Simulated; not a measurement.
# Honeycomb AlN monolayer in a perpendicular field, part 3 of 3

Wanted: the out-of-plane response of the honeycomb AlN monolayer. A positive field points along +c.

Plane-wave DFT, PBE-D3(BJ), built-in PAW (set soft_1); PAW set soft_1.

So far. Step 3 (Single point, field 0): The gap is 2.92 eV, with the valence edge 5.32 eV and the conduction edge 2.40 eV under the upper vacuum level. Step 4 (Single point, field 0.1 V/Å): The dipole is 0.0127 e·Å, and the gap 2.916 eV.

## 5. Atoms held, field -0.1 V/Å

Input file input.yaml:

```yaml
crystal:
  lattice:
    - [3.1211210065, 0.0, 0.0]
    - [-1.5605605033, 2.7029700799, 0.0]
    - [0.0, 0.0, 18.0]
  atoms:
    - { symbol: "N", position: [0.6666666667, 0.3333333333, 0.5] }
    - { symbol: Al, position: [0.3333333333, 0.6666666667, 0.5] }
kpoints:
  mp_grid: { grid: [18, 18, 1] }
  band_path:
    path: [[0, 0, 0], [0.5, 0, 0], [0.33333333, 0.33333333, 0], [0, 0, 0]]
    npoints: 16
hamiltonian:
  xc: pbe
  dispersion: d3bj
  pseudopotentials: { kind: paw, paw: { folder: soft_1 } }
scf:
  occupations: { method: fermi_dirac, width: 0.02585 }
  convergence: { dr2_threshold: 1.0e-10 }
efield:
  axis: 3
  dipole_correction: true
  ramp_position: 0.9394
  ramp_width: 0.1211
  amplitude: -0.1
output:
  write_potential: true
  write_density: true
  volumetric_format: npy
```

Run with:

```bash
dft run input.yaml --threads 2 --pin off --max-ram 3072MiB --backend cpu --events-out ev --progress --plain --runs-dir out
```

Numbers of over 12 decimals in the logs are rounded to 6 here.

Log:

```text
[...]
Crystal: 2 atoms, lattice volume = 151.853 Å³
Basis set: ecut = 420 eV, 2941 PW (Γ)
Bands: 8, of which v1, the nominal top of the filled ones, is band 4 counted from 1 (3 counted from 0)
Symmetry: 6 space group operations
k-points: 37 of 324 (time reversal used)
[...]
Free energy (F): -923.425711 eV
[...]
Internal energy: -923.425711 eV  (E = F + TS)
E sigma→0 (E₀):  -923.425711 eV
Fermi energy:    -2.137999 eV
Dipole field:    D = -0.015145 V/Å  (p = -0.012709 e·Å, saw-weighted, corrected)
Work function:   not extracted (applied field tilts the vacuum); planar V_es + V_field profile in the machine report
[...]
--- Band table (eV; the first three rows and the last of 37) ---
[...]
[key lines of the parts left out:]
SCF converged after 11 iterations
```

Run time: 8.3 s. Hardware: 2 threads of Arm Neoverse N1, shared host; peak memory 0.37 GiB; 16 s of CPU time.

The dipole is -0.0127 e·Å, and the gap 2.916 eV.

## 6. Response, atoms held

This step: plane-wave DFT, PBE-D3(BJ), built-in PAW (set soft_1); response to a field along the normal, atoms held; PAW set soft_1.

The dipoles give the slope, and the difference of two potentials shows where the field is screened.

This step gave:

| Item | Value |
| --- | --- |
| equivalent conductor thickness p/(ε₀AE) | 2.726 Å |
| distance between the outer atoms | 0 Å |

Table of dipole of the cell by applied field:

```
applied field (V/Å)  dipole of the cell (e·Å)
            -0.1000                   -0.0127
             0.0000                    4.3e-7
             0.1000                    0.0127
```

Local field over the applied field, running mean. From the potentials at -0.1 and 0.1 V/Å; running mean over 2.5 Å. Local field over applied field against z:

```
z (Å)  local field over applied field
 4.03                           0.999
 4.32                           0.999
 4.61                           0.997
 4.90                           0.995
 5.04                           0.993
 5.33                           0.987
 5.62                           0.976
 5.90                           0.958
 6.19                           0.928
 6.48                           0.880
 6.77                           0.810
 7.06                           0.718
 7.20                           0.666
 7.49                           0.559
 7.78                           0.457
 8.06                           0.359
 8.35                           0.266
 8.64                           0.195
 8.93                           0.161
 9.07                           0.161
 9.36                           0.195
 9.65                           0.266
 9.94                           0.359
10.22                           0.457
10.51                           0.559
10.80                           0.666
10.94                           0.718
11.23                           0.810
11.52                           0.880
11.81                           0.928
12.10                           0.958
12.38                           0.976
12.67                           0.987
12.96                           0.993
13.10                           0.995
13.39                           0.997
13.68                           0.999
13.97                           0.999
```

Electrons, planar mean, per unit field. Table of induced electron density by z:

z (Å), induced electron density (e/Å³ per V/Å) and a bar from the least value:
```
     4.03    0.00000 ###############
     4.32    0.00001 ###############
     4.75    0.00002 ###############
     5.04    0.00003 ###############
     5.47    0.00008 ###############
     5.76    0.00015 ################
     6.05    0.00027 ################
     6.48    0.00063 #################
     6.77    0.00106 ###################
     7.06    0.00172 ######################
     7.49    0.00310 ###########################
     7.78    0.00388 ##############################
     8.21    0.00328 ############################
     8.50    0.00098 ###################
     8.78   -0.00111 ###########
     9.22    0.00111 ###################
     9.50   -0.00098 ###########
     9.79   -0.00328 ##
    10.22   -0.00388 
    10.51   -0.00310 ###
    10.94   -0.00172 ########
    11.23   -0.00106 ###########
    11.52   -0.00063 #############
    11.95   -0.00027 ##############
    12.24   -0.00015 ##############
    12.53   -0.00008 ###############
    12.96   -0.00003 ###############
    13.25   -0.00002 ###############
    13.68   -0.00001 ###############
    13.97    0.00000 ###############
```

The smaller of the gaps on the path and on the k-mesh, counted as 0 under 0.03 eV. The gap stays at 2.92 eV for applied field from -0.1 to 0.1 V/Å.

By hand: between -0.1 and 0.1 V/Å the dipole changes by 0.02542 e·Å, a slope of 0.1271 e·Å²/V. A perfect conductor of thickness t has p = ε₀AEt, so t = 180.95 × 0.1271 / 8.436 = 2.73 Å (e/ε₀ = 180.95 V·Å, A in Å²).

The induced dipole is that of a conductor 2.73 Å thick.

## 7. What came out

| Item | Value |
| --- | --- |
| gap without field | 2.92 eV |
| ionisation energy, upper face | 5.32 eV |
| electron affinity, upper face | 2.40 eV |
| equivalent conductor thickness, atoms held | 2.73 Å |

**Reading.** The induced dipole equals that of a perfect conductor 2.73 Å thick, for a flat layer of atoms; an out-of-plane ε follows only once a thickness t is chosen, by 1 − 1/ε = 2.73 Å / t. The gap stays within 0.01 eV of 2.92 eV over the fields run, up to 0.1 V/Å in size. Semilocal functionals give gaps that are too small, and excitons are not included.

[Logs are printed without paths, hosts, clocks, repeated set-up lines and the standing remarks that a program may print on its own settings, such as how far it seeks lower states.]

[Hosts, paths, dates, database ids (printed as entryN), source tags and the programs' standing remarks are cut or masked in the printed files.]

[Maps of the electrostatic potential energy from the program leave out the sawtooth potential of an applied field or a dipole correction, so their vacuum need not be flat; planar profiles and work functions include it.]
